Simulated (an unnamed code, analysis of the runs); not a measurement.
# Scatterers in a linear Na chain, part 5 of 6

Aim: how strongly do single defects scatter electrons in this chain?

unnamed code; DFT LDA, plane waves, PAW; relaxation of a chain's period (the session's first sound run).

So far, conductance of the junction (G₀): step 5 (transmission between the leads, 13 atoms, spin none) 0.999; step 8 (transmission between the leads, 14 atoms, spin none) 0.304.

### Step 10. Relaxation of the scattering region, 12 atoms, spin collinear, defect one Na replaced by La

This step: DFT LDA, plane waves, PAW; relaxation of a junction in a chain, ends held (unnamed code).

System of this step: linear Na chain, one Na replaced by La. The cell holds 12 atoms: 11 Na and 1 La. Cell: a = 7.500 Å, b = 7.500 Å, c = 39.855 Å, α = 90.0°, β = 90.0°, γ = 90.0°. Regions: held atoms, 7 atoms (7 Na); free atoms, 5 atoms (4 Na and 1 La). Vacuum lies along a and b. The structure's axis is c.

5 atoms at the defect are free to relax, while 7 stay where the perfect chain has them, so that the ends still repeat as a lead.

The input, input.yaml:

```yaml
crystal:
  lattice:
    - [7.5, 0.0, 0.0]
    - [0.0, 7.5, 0.0]
    - [0.0, 0.0, 39.8548365149]
  atoms:
    - { symbol: Na, position: [0.5, 0.5, 0.0] }
    - { symbol: Na, position: [0.5, 0.5, 0.081790233] }
    - { symbol: Na, position: [0.5, 0.5, 0.163580467] }
    - { symbol: Na, position: [0.5, 0.5, 0.2453707] }
    - { symbol: Na, position: [0.5, 0.5, 0.327160933] }
    - { symbol: Na, position: [0.5, 0.5, 0.408951166] }
    - { symbol: La, position: [0.5, 0.5, 0.5], spin: 1.0 }
    - { symbol: Na, position: [0.5, 0.5, 0.591048834] }
    - { symbol: Na, position: [0.5, 0.5, 0.672839067] }
    - { symbol: Na, position: [0.5, 0.5, 0.7546293] }
    - { symbol: Na, position: [0.5, 0.5, 0.836419533] }
    - { symbol: Na, position: [0.5, 0.5, 0.918209767] }
magnetization:
  spin_polarized: true
kpoints:
  mp_grid: { grid: [1, 1, 2] }
scf:
  occupations: { method: fermi_dirac, width: 0.05 }
hamiltonian:
  xc: lda
relax:
  constraints: [{ sites: [0, 1, 2, 3, 9, 10, 11] }]
  f_tol: 0.03
  max_steps: 40
```

The run is started by

```
> dft run input.yaml --threads 4 --pin off --max-ram 8192MiB --backend cpu --events-out ev --progress --plain --runs-dir out
```

Numbers of over 12 decimals in the logs are rounded to 6 here.

What it wrote:

```text
[...]
Crystal: 12 atoms, lattice volume = 2241.835 Å³
Basis set: ecut = 420 eV, 43885 PW (Γ)
Bands: 68, of which v1, the nominal top of the filled ones, is band 55 counted from 1 (54 counted from 0)
Symmetry: 16 space group operations
[...]
k-points: 2
[...]
Starting moments: Σ|m| = 1 μB on 1 of 12 sites
[...]
SCF iter   1: F=—  HF=-22201.173783 eV  |F-HF|=—  |Δ(HF+E_count)|=         —  Δρ=7.87e-2 (↑7.87e-2 ↓1.00e-2)  dr2=4.05e2  dr2_m=2.45e1  M=5.169 μB ∫|m|=5.238 μB  β_m=0.30  ethr=3.10e-3  ⟨swp⟩=7.8  Hψ=916  notcnv=0
[...]
spin=Collinear: LDOS preconditioning applied to the charge; magnetization (m = ρ↑ − ρ↓) channel mixes plain (no charge-response kernel on spin).
SCF iter   2: F=—  HF=-22201.798745 eV  |F-HF|=—  |Δ(HF+E_count)|=   6.25e-1  Δρ=8.03e-2 (↑8.03e-2 ↓9.81e-3)  dr2=4.52e2  dr2_m=2.57e1  M=6.973 μB ∫|m|=7.009 μB  β_m=0.65  ethr=3.10e-3  ⟨swp⟩=2.0  Hψ=341  notcnv=0
[...]
SCF iter  51: F=—  HF=-22198.839302 eV  |F-HF|=—  |Δ(HF+E_count)|=   1.91e-3  Δρ=3.98e-4 (↑7.91e-6 ↓3.98e-4)  dr2=6.98e-3  dr2_m=8.19e-4  M=-1.593 μB ∫|m|=1.776 μB  β_m=0.95  ethr=4.79e-11  ⟨swp⟩=21.5  Hψ=4387  notcnv=0  defer=12
automatic band count: the SCF goes on with 80 bands, as 68 were too few: the levels above may hold too much charge
SCF iter  52: F=—  HF=-22198.839287 eV  |F-HF|=—  |Δ(HF+E_count)|=   1.46e-5  Δρ=6.90e-4 (↑1.07e-4 ↓6.90e-4)  dr2=8.80e-3  dr2_m=3.10e-3  M=-1.562 μB ∫|m|=1.747 μB  β_m=0.36  ethr=4.79e-11  ⟨swp⟩=6.0  Hψ=1197  notcnv=0  defer=12
[...]
SCF iter  59: F=-22198.839187 eV  HF=-22198.839187 eV  |F-HF|=1.69e-7  |Δ(HF+E_count)|=   5.72e-8  Δρ=1.65e-6 (↑1.01e-7 ↓1.65e-6)  dr2=2.02e-7  dr2_m=1.44e-8  M=-1.572 μB ∫|m|=1.755 μB  ethr=4.79e-11  ⟨swp⟩=1.0  Hψ=952  notcnv=0
at 1 of the mixer's solves, the last at iteration 34, it left a direction of its history that read negative out of its fit and stepped the other way along it
SCF 1 converged in 59 iterations: F = -22198.839187 eV  dr2 = 2.02e-7
[...]
relax step   1: F+E_penalty+E_count = -22198.83918721 eV  Δ(F+E_penalty+E_count) = +0.000e0 eV  max|allowed force component| = 5.433e-2 eV/Å  Δτ_max = 0.0000 Å  (59 SCF iters, dr2 threshold 2.25e-5 eV, accepted)
Bands: 80, of which v1, the nominal top of the filled ones, is band 55 counted from 1 (54 counted from 0)
[...]
Starting moments: Σ|m| = 1 μB on 1 of 12 sites; this step starts from the density that it was given
[...]
SCF iter   9: F=-22198.840344 eV  HF=-22198.840344 eV  |F-HF|=2.43e-9  |Δ(HF+E_count)|=   2.54e-9  Δρ=1.84e-7 (↑6.40e-8 ↓1.84e-7)  dr2=3.13e-9  dr2_m=1.70e-10  M=-1.570 μB ∫|m|=1.754 μB  ethr=1.61e-11  ⟨swp⟩=1.5  Hψ=833  notcnv=0
SCF 2 converged in 9 iterations: F = -22198.840344 eV  dr2 = 3.13e-9
[...]
relax step   2: F+E_penalty+E_count = -22198.84034361 eV  Δ(F+E_penalty+E_count) = -1.156e-3 eV  max|allowed force component| = 4.274e-2 eV/Å  Δτ_max = 0.0106 Å  (9 SCF iters, accepted)
SCF iter   1: F=—  HF=-22198.842701 eV  |F-HF|=—  |Δ(HF+E_count)|=         —  Δρ=2.86e-4 (↑6.51e-5 ↓2.86e-4)  dr2=7.17e-3  dr2_m=3.76e-4  M=-1.548 μB ∫|m|=1.730 μB  β_m=0.65  ethr=6.48e-5  ⟨swp⟩=3.5  Hψ=567  notcnv=0  defer=19
[...]
SCF iter  12: F=-22198.842266 eV  HF=-22198.842266 eV  |F-HF|=6.10e-9  |Δ(HF+E_count)|=  6.18e-10  Δρ=2.08e-7 (↑3.40e-8 ↓2.08e-7)  dr2=7.12e-9  dr2_m=2.36e-10  M=-1.562 μB ∫|m|=1.749 μB  ethr=1.26e-11  ⟨swp⟩=2.0  Hψ=740  notcnv=0
SCF 3 converged in 12 iterations: F = -22198.842266 eV  dr2 = 7.12e-9
relax step   3: F+E_penalty+E_count = -22198.84226558 eV  Δ(F+E_penalty+E_count) = -1.922e-3 eV  max|allowed force component| = 1.878e-3 eV/Å  Δτ_max = 0.0389 Å  (12 SCF iters, accepted)
[...]
SCF converged after 12 iterations
Magnetization: -1.5619 μB (54.2190 up, 55.7810 down)
Absolute magnetization: 1.7499 μB (∫|ρ↑−ρ↓|, with the PAW one-centre terms)
[...]
Per-site moments (μB) at R_I (Å): [(0.00387237, 1.344641), (-0.00380693, 1.344641), (0.00426467, 1.344641), (-0.00440458, 1.331045), (0.00512687, 1.331045), (-0.020539, 1.337808), (-0.849704, 1.517283), (-0.020539, 1.337808), (0.00512687, 1.331045), (-0.00440458, 1.331045), (0.00426467, 1.344641), (-0.00380693, 1.344641)]
Free energy (F): -22198.842266 eV
[...]
Internal energy: -22198.693232 eV  (E = F + TS)
E sigma→0 (E₀):  -22198.767749 eV
Entropy (-TS):   -0.149033 eV (-12.419 meV/atom)
Fermi energy:    -2.138711 eV
[...]
--- Forces (eV/Å), atoms counted from 1 ---
  atom   1  Na    -0.00000000    -0.00000000     0.00000000
  atom   2  Na    -0.00000000     0.00000000     0.00019953
  atom   3  Na    -0.00000000    -0.00000000    -0.00087907
  atom   4  Na    -0.00000000     0.00000000    -0.01762170
  atom   5  Na    -0.00000000     0.00000000     0.00045265
  atom   6  Na     0.00000000    -0.00000000    -0.00187820
  atom   7  La     0.00000000    -0.00000000     0.00000000
  atom   8  Na     0.00000000    -0.00000000     0.00187820
  atom   9  Na    -0.00000000     0.00000000    -0.00045265
  atom  10  Na     0.00000000     0.00000000     0.01762170
  atom  11  Na    -0.00000000    -0.00000000     0.00087907
  atom  12  Na    -0.00000000     0.00000000    -0.00019953
  max |Σ_I F_I| component: 1.08e-19 eV/Å
--- Band table (eV) ---
  k-point 0 ↑: bands = [... 51 lower, -2.7016, -2.6464, -2.2127, -2.1608, -1.7598, -1.7350, -1.7167, -1.6992, ... 21 higher]
  k-point 1 ↑: bands = [... 51 lower, -2.8179, -2.4773, -2.4289, -1.9215, -1.8585, -1.7598, -1.7167, -1.6992, ... 21 higher]
  k-point 0 ↓: bands = [... 51 lower, -2.7330, -2.6590, -2.3985, -2.2046, -2.1607, -2.1140, -1.9862, -1.9862, ... 21 higher]
  k-point 1 ↓: bands = [... 51 lower, -2.8255, -2.5339, -2.4486, -2.3360, -2.1140, -1.9862, -1.9862, -1.9750, ... 21 higher]
--- Relaxed structure (3 steps of the walk, 3 accepted, 0 SCFs on fresh bases) ---
  F+E_penalty+E_count = -22198.84226558 eV   max|allowed force component| = 1.878e-3 eV/Å
  atoms:
    - { symbol: Na, position: [0.5, 0.5, 0.0] }
    - { symbol: Na, position: [0.5, 0.5, 0.081790] }
    - { symbol: Na, position: [0.5, 0.5, 0.163580] }
    - { symbol: Na, position: [0.5, 0.5, 0.245371] }
    - { symbol: Na, position: [0.5, 0.5, 0.326334] }
    - { symbol: Na, position: [0.5, 0.5, 0.407709] }
    - { symbol: La, position: [0.5, 0.5, 0.500000] }
    - { symbol: Na, position: [0.5, 0.5, 0.592291] }
    - { symbol: Na, position: [0.5, 0.5, 0.673666] }
    - { symbol: Na, position: [0.5, 0.5, 0.754629] }
    - { symbol: Na, position: [0.5, 0.5, 0.836420] }
    - { symbol: Na, position: [0.5, 0.5, 0.918210] }
```

The job ended after 77 s (4 threads of Intel Xeon Platinum 8488C (Sapphire Rapids), shared host; peak memory 3.1 GiB).

Relaxation path:

| step | energy less that of the first step (eV) | largest force component (eV/Å) |
| --- | --- | --- |
| 1 | 0.0000 | 0.0543 |
| 2 | -0.0012 | 0.0427 |
| 3 | -0.0031 | 0.0019 |

The run keeps the 16 symmetry operations that it works with, so distortions that break them were not tested.

The atoms that moved most (Å):

| atom | dx | dy | dz | length |
| --- | --- | --- | --- | --- |
| Na6 | 0.000 | 0.000 | -0.050 | 0.050 |
| Na8 | 0.000 | 0.000 | 0.050 | 0.050 |
| Na5 | 0.000 | 0.000 | -0.033 | 0.033 |
| Na9 | 0.000 | 0.000 | 0.033 | 0.033 |

This step gave:

```yaml
energy_at_zero_smearing: -22198.7677 eV
total_moment: -1.562 μB
absolute_moment: 1.750 μB
```

Site moment by atom:

| atom | site moment (μB) |
| --- | --- |
| Na1 | 0.004 |
| Na2 | -0.004 |
| Na3 | 0.004 |
| Na4 | -0.004 |
| Na5 | 0.005 |
| Na6 | -0.021 |
| La7 | -0.850 |
| Na8 | -0.021 |
| Na9 | 0.005 |
| Na10 | -0.004 |
| Na11 | 0.004 |
| Na12 | -0.004 |

The largest force component on a free atom ends at 0.002 eV/Å, under the limit of 0.03. La ends nearest to Na at 3.68 Å and Na at 3.68 Å; its sphere holds -0.85 μB.

### Step 11. Transmission, 12 atoms, spin collinear

This step: DFT LDA, plane waves, PAW; transmission of a junction in a chain (unnamed code).

The transmission is computed for this geometry, now with spin, unlike the transmission run before, since moments are present or seeded here.

The input, input.yaml:

```yaml
crystal:
  lattice:
    - [7.5, 0.0, 0.0]
    - [0.0, 7.5, 0.0]
    - [0.0, 0.0, 39.8548365149]
  atoms:
    - { symbol: Na, position: [0.5, 0.5, 0.0] }
    - { symbol: Na, position: [0.5, 0.5, 0.081790233] }
    - { symbol: Na, position: [0.5, 0.5, 0.163580467] }
    - { symbol: Na, position: [0.5, 0.5, 0.2453707] }
    - { symbol: Na, position: [0.5, 0.5, 0.3263339439] }
    - { symbol: Na, position: [0.5, 0.5, 0.4077085135] }
    - { symbol: La, position: [0.5, 0.5, 0.5], spin: -0.85 }
    - { symbol: Na, position: [0.5, 0.5, 0.5922914865] }
    - { symbol: Na, position: [0.5, 0.5, 0.6736660561] }
    - { symbol: Na, position: [0.5, 0.5, 0.7546293] }
    - { symbol: Na, position: [0.5, 0.5, 0.836419533] }
    - { symbol: Na, position: [0.5, 0.5, 0.918209767] }
magnetization:
  spin_polarized: true
kpoints:
  mp_grid: { grid: [1, 1, 4] }
scf:
  occupations: { method: fermi_dirac, width: 0.05 }
hamiltonian:
  xc: lda
output:
  transmission:
    e_range: [-2, 2]
    de: 0.035
    kmesh: [1, 1]
    reduced_basis: true
    leads: [[11, 0]]
  dos: { projected: true, e_range: [-4, 3] }
  write_potential: true
  write_density: true
  volumetric_format: npy
```

What it wrote:

```text
La: projections on atomic orbitals take those of the free atom [Kr 4d10] 4f0 5s2 5p6 5d1 6s2, of charge +0.00 (hamiltonian.pseudopotentials.projection_atoms); the dataset's partial waves leave at most 1.9e-5 of an orbital's norm unspanned inside its sphere
[...]
Crystal: 12 atoms, lattice volume = 2241.835 Å³
Basis set: ecut = 420 eV, 43885 PW (Γ)
Bands: 68, of which v1, the nominal top of the filled ones, is band 55 counted from 1 (54 counted from 0)
Symmetry: 16 space group operations
[...]
k-points: 3 of 4
[...]
Starting moments: Σ|m| = 0.85 μB on 1 of 12 sites
[...]
SCF iter   1: F=—  HF=-22201.192359 eV  |F-HF|=—  |Δ(HF+E_count)|=         —  Δρ=7.54e-2 (↑1.14e-2 ↓7.54e-2)  dr2=3.84e2  dr2_m=2.13e1  M=-4.779 μB ∫|m|=4.831 μB  β_m=0.30  ethr=3.10e-3  ⟨swp⟩=9.0  Hψ=1426  notcnv=0
[...]
SCF iter  27: F=-22198.843793 eV  HF=-22198.843793 eV  |F-HF|=2.05e-9  |Δ(HF+E_count)|=   3.73e-9  Δρ=2.34e-7 (↑6.52e-8 ↓2.34e-7)  dr2=2.50e-9  dr2_m=4.06e-10  M=-1.584 μB ∫|m|=1.745 μB  ethr=7.11e-12  ⟨swp⟩=25.7  Hψ=2195  notcnv=0
SCF 1 converged in 27 iterations: F = -22198.843793 eV  dr2 = 2.50e-9
[...]
transmission: 102 of 612 steps passed
transmission: 153 of 612 steps passed
[...]
transmission: 612 of 612 steps passed
SCF converged after 27 iterations
Magnetization: -1.5837 μB (54.2081 up, 55.7919 down)
Absolute magnetization: 1.7467 μB (∫|ρ↑−ρ↓|, with the PAW one-centre terms)
[...]
Per-site moments (μB) at R_I (Å): [(0.00322284, 1.344641), (-0.00346, 1.344641), (0.0036173, 1.344641), (-0.0040847, 1.331045), (0.00452608, 1.331045), (-0.020283, 1.337808), (-0.854912, 1.517283), (-0.020283, 1.337808), (0.00452608, 1.331045), (-0.0040847, 1.331045), (0.0036173, 1.344641), (-0.00346, 1.344641)]
Free energy (F): -22198.843793 eV
[...]
Internal energy: -22198.701785 eV  (E = F + TS)
E sigma→0 (E₀):  -22198.772789 eV
Entropy (-TS):   -0.142008 eV (-11.834 meV/atom)
Fermi energy:    -2.123351 eV
[...]
--- Band table (eV; the first three rows and the last of 6) ---
  k-point 0 ↑: bands = [... 51 lower, -2.7016, -2.6467, -2.2111, -2.1611, -1.7443, -1.7218, -1.6997, -1.6827, ... 21 higher]
  k-point 1 ↑: bands = [... 51 lower, -2.7658, -2.5687, -2.3248, -2.0387, -1.7613, -1.7443, -1.6997, -1.6827, ... 21 higher]
  k-point 2 ↑: bands = [... 51 lower, -2.8186, -2.4771, -2.4288, -1.9170, -1.8580, -1.7443, -1.6997, -1.6827, ... 21 higher]
  k-point 2 ↓: bands = [... 51 lower, -2.8267, -2.5331, -2.4491, -2.3267, -2.1014, -1.9700, -1.9700, -1.9654, ... 21 higher]
--- Transmission ---
  basis      : 497 plane waves across, 51 finite elements along
  points     : 1, standing for a mesh of 1 x 1
[...]
filled         : 1.9 meV over the level at which it is neutral
    channels       : 1.000000e0 up, 1.000000e0 down
[...]
junction   : crystal 0 to crystal 0, 1.63 to 38.22 Å
    transmission   : 9.298838e-1 up, 9.365571e-1 down
    error estimate : 1.596902e-4 up, 1.420937e-4 down from the reduction of the transverse basis, at the most 5.705604e-4 at -0.845000 eV
    conductance    : 1.2803e14 S/m² at 300 K (1.2802e14 on every other energy)
[...]
resistance     : 5.5074e-4 Ω µm² beyond half of each lead's own
```

It took 71 s on 4 threads; peak memory 3.6 GiB.

This step gave:

- energy at zero smearing: -22198.7728 eV
- total moment: -1.584 μB
- absolute moment: 1.747 μB
- transmission at the energy nearest the Fermi level, spin up: 0.9299
- transmission at the energy nearest the Fermi level, spin down: 0.9366
- channels at the energy nearest the Fermi level, spin up: 1
- channels at the energy nearest the Fermi level, spin down: 1
- step of the lead's Hamiltonian: 13.1 meV
- conductance of the junction: 0.9295 G₀

The transmission by energy, zero at the Fermi level:

| energy (eV) | spin up | spin down |
| --- | --- | --- |
| -2.000 | 0 | 0 |
| -1.790 | 0 | 0 |
| -1.615 | 0 | 0 |
| -1.405 | 0 | 0 |
| -1.195 | 0 | 0 |
| -0.985 | 0 | 0 |
| -0.810 | 0.565 | 0.387 |
| -0.600 | 0.787 | 0.652 |
| -0.390 | 0.894 | 0.674 |
| -0.215 | 0.919 | 0.301 |
| -0.005 | 0.930 | 0.937 |
| 0.065 | 0.932 | 0.925 |
| 0.205 | 0.916 | 0.115 |
| 0.345 | 0.744 | 1.000 |
| 0.415 | 0.271 | 0.997 |
| 0.590 | 0.966 | 0.987 |
| 0.800 | 0.952 | 0.973 |
| 1.010 | 0.953 | 0.956 |
| 1.185 | 0.947 | 0.938 |
| 1.395 | 0.934 | 0.912 |
| 1.605 | 0.916 | 0.880 |
| 1.815 | 0.891 | 0.834 |

The open channels of the lead by energy, zero at the Fermi level:

| energy (eV) | spin up | spin down |
| --- | --- | --- |
| -2.00 | 0 | 0 |
| -1.90 | 0 | 0 |
| -1.79 | 0 | 0 |
| -1.69 | 0 | 0 |
| -1.58 | 0 | 0 |
| -1.48 | 0 | 0 |
| -1.37 | 0 | 0 |
| -1.23 | 0 | 0 |
| -1.12 | 0 | 0 |
| -1.02 | 0 | 0 |
| -0.92 | 0 | 0 |
| -0.81 | 1 | 1 |
| -0.70 | 1 | 1 |
| -0.60 | 1 | 1 |
| -0.49 | 1 | 1 |
| -0.39 | 1 | 1 |
| -0.28 | 1 | 1 |
| -0.18 | 1 | 1 |
| -0.07 | 1 | 1 |
| -0.01 | 1 | 1 |
| 0.07 | 1 | 1 |
| 0.17 | 1 | 1 |
| 0.28 | 1 | 1 |
| 0.38 | 1 | 1 |
| 0.48 | 1 | 1 |
| 0.59 | 1 | 1 |
| 0.69 | 1 | 1 |
| 0.80 | 1 | 1 |
| 0.91 | 1 | 1 |
| 1.01 | 1 | 1 |
| 1.11 | 1 | 1 |
| 1.22 | 1 | 1 |
| 1.36 | 1 | 1 |
| 1.47 | 1 | 1 |
| 1.57 | 1 | 1 |
| 1.68 | 1 | 1 |
| 1.78 | 1 | 1 |
| 1.89 | 1 | 1 |
| 1.99 | 1 | 1 |

Projected DOS an atom over height of the atomic layer and energy from the Fermi level. Layers: Na Na Na Na Na Na La Na Na Na Na Na (hydrogen named only where alone); broadened by a Gaussian of 0.15 eV, since few k-points sample the long cell.

Values in states/eV, 22 rows by 12 columns, each cell a mean:
```
 0.2  0.3  0.4  0.4  0.2  0.3  0.2  0.3  0.2  0.4  0.4  0.3
 0.3  0.3  0.4  0.4  0.3  0.3  0.9  0.3  0.3  0.4  0.4  0.3
 0.5  0.3  0.3  0.5  0.4  0.3  6.2  0.3  0.4  0.5  0.3  0.3
 0.4  0.4  0.4  0.4  0.5  0.4 20.1  0.4  0.5  0.4  0.4  0.4
 0.4  0.5  0.5  0.4  0.5  0.5 34.0  0.5  0.5  0.4  0.5  0.5
 0.5  0.5  0.5  0.5  0.5  0.6 26.1  0.6  0.5  0.5  0.5  0.5
 0.6  0.6  0.6  0.6  0.6  0.7  7.1  0.7  0.6  0.6  0.6  0.6
 0.7  0.8  0.8  0.6  0.9  0.8  2.0  0.8  0.9  0.6  0.8  0.8
 1.1  1.1  1.0  1.2  1.3  0.7  0.6  0.7  1.3  1.2  1.0  1.1
 1.2  1.2  1.2  1.2  0.9  0.6  0.8  0.6  0.9  1.2  1.2  1.2
 0.3  0.3  0.3  0.3  0.3  0.7  1.9  0.7  0.3  0.3  0.3  0.3
 0.0  0.0  0.0  0.0  0.1  0.4  1.7  0.4  0.1  0.0  0.0  0.0
 0.0  0.0  0.0  0.0  0.0  0.1  0.3  0.1  0.0  0.0  0.0  0.0
 0.0  0.0  0.0  0.0  0.0  0.0  0.0  0.0  0.0  0.0  0.0  0.0
 0.0  0.0  0.0  0.0  0.0  0.0  0.0  0.0  0.0  0.0  0.0  0.0
 0.0  0.0  0.0  0.0  0.0  0.0  0.0  0.0  0.0  0.0  0.0  0.0
 0.0  0.0  0.0  0.0  0.0  0.0  0.0  0.0  0.0  0.0  0.0  0.0
 0.0  0.0  0.0  0.0  0.0  0.0  0.0  0.0  0.0  0.0  0.0  0.0
 0.0  0.0  0.0  0.0  0.0  0.0  0.0  0.0  0.0  0.0  0.0  0.0
 0.0  0.0  0.0  0.0  0.0  0.0  0.0  0.0  0.0  0.0  0.0  0.0
 0.0  0.0  0.0  0.0  0.0  0.0  0.0  0.0  0.0  0.0  0.0  0.0
 0.0  0.0  0.0  0.0  0.0  0.0  0.0  0.0  0.0  0.0  0.0  0.0
```
Columns: height of the atomic layer (Å) from 0 to 36.6 (not evenly spaced); rows upwards: energy from the Fermi level (eV) from -3.98 to 1.47.

Site moment by atom:

| atom | site moment (μB) |
| --- | --- |
| Na1 | 0.003 |
| Na2 | -0.003 |
| Na3 | 0.004 |
| Na4 | -0.004 |
| Na5 | 0.005 |
| Na6 | -0.020 |
| La7 | -0.855 |
| Na8 | -0.020 |
| Na9 | 0.005 |
| Na10 | -0.004 |
| Na11 | 0.004 |
| Na12 | -0.003 |

The conductance is 0.929 G₀, with 1 spin-up and 1 spin-down channels open in the lead. The lead's Hamiltonian steps by 13.1 meV, which the program lets pass, though it counts in the error estimate.

### Step 12. Conductance and thermopower from T(E), 12 atoms

This step: Landauer integrals over the computed T(E), interpolated linearly between its energies (analysis of the runs above).

Numbers from this step:

| Item | Value |
| --- | --- |
| conductance at 300 K, interpolated from T(E) | 0.9290 G₀ |
| thermopower at 300 K | 0.06531 μV/K |
| Lorenz number over L0 | 0.9754 |
| spin polarisation of the transmission | -0.3288 % |

T(E) held rigid; rough near sharp steps of T(E). The conductance at 300 K by shift of the leads' level:

| shift of the leads' level (eV) | conductance at 300 K (G₀) |
| --- | --- |
| -1.00 | 0.00513 |
| -0.95 | 0.0320 |
| -0.85 | 0.318 |
| -0.80 | 0.471 |
| -0.70 | 0.637 |
| -0.65 | 0.682 |
| -0.55 | 0.743 |
| -0.50 | 0.763 |
| -0.45 | 0.775 |
| -0.35 | 0.738 |
| -0.30 | 0.661 |
| -0.20 | 0.703 |
| -0.15 | 0.833 |
| -0.05 | 0.923 |
| 0.00 | 0.929 |
| 0.05 | 0.923 |
| 0.15 | 0.817 |
| 0.20 | 0.754 |
| 0.30 | 0.879 |
| 0.35 | 0.824 |
| 0.45 | 0.592 |
| 0.50 | 0.618 |
| 0.60 | 0.929 |
| 0.65 | 0.959 |
| 0.70 | 0.962 |
| 0.80 | 0.962 |
| 0.85 | 0.961 |
| 0.95 | 0.958 |
| 1.00 | 0.955 |
| 1.10 | 0.949 |
| 1.15 | 0.945 |
| 1.20 | 0.941 |
| 1.30 | 0.933 |
| 1.35 | 0.928 |
| 1.45 | 0.917 |
| 1.50 | 0.911 |
| 1.60 | 0.898 |
| 1.65 | 0.891 |

T(E) held rigid; rough near sharp steps of T(E). Table of thermopower at 300 K by shift of the leads' level:

| shift of the leads' level (eV) | thermopower at 300 K (μV/K) |
| --- | --- |
| -1.00 | -444 |
| -0.90 | -156 |
| -0.80 | -38.8 |
| -0.75 | -21.1 |
| -0.65 | -8.55 |
| -0.55 | -4.61 |
| -0.45 | -0.850 |
| -0.35 | 10.6 |
| -0.25 | -4.56 |
| -0.20 | -24.9 |
| -0.10 | -7.08 |
| 0.00 | 0.0653 |
| 0.10 | 8.11 |
| 0.20 | -1.65 |
| 0.30 | 1.51 |
| 0.35 | 15.7 |
| 0.45 | 10.7 |
| 0.55 | -30.6 |
| 0.65 | -2.46 |
| 0.75 | -0.0407 |
| 0.85 | 0.192 |
| 0.90 | 0.274 |
| 1.00 | 0.412 |
| 1.10 | 0.531 |
| 1.20 | 0.639 |
| 1.30 | 0.742 |
| 1.40 | 0.846 |
| 1.45 | 0.901 |
| 1.55 | 1.03 |
| 1.65 | 1.22 |

The two levels move by half the bias each and T(E) is held rigid. The current from the zero-bias T(E) by bias:

| bias (V) | current from the zero-bias T(E) (μA) |
| --- | --- |
| 0.000 | 0 |
| 0.100 | 7.18 |
| 0.200 | 14.3 |
| 0.300 | 21.0 |
| 0.400 | 27.0 |
| 0.500 | 32.5 |
| 0.600 | 38.3 |
| 0.700 | 44.3 |
| 0.800 | 50.2 |
| 0.900 | 55.7 |
| 1.000 | 61.0 |
| 1.100 | 66.6 |
| 1.200 | 72.8 |
| 1.300 | 79.2 |
| 1.400 | 85.5 |
| 1.500 | 91.6 |
| 1.600 | 97.3 |
| 1.700 | 103 |
| 1.800 | 107 |
| 1.900 | 111 |
| 2.000 | 115 |

The thermopower is 0.0653 μV/K. The Lorenz ratio is 0.98, where the Wiedemann-Franz law gives 1. Moving the level by up to 0.1 eV either way gives -7.1 to 8.1 μV/K.

(Continued in part 6 of 6.)

[Logs are printed without paths, hosts, clocks, repeated set-up lines and the standing remarks that a program may print on its own settings, such as how far it seeks lower states.]

[Hosts, paths, dates, database ids (printed as entryN), source tags and the programs' standing remarks are cut or masked in the printed files.]
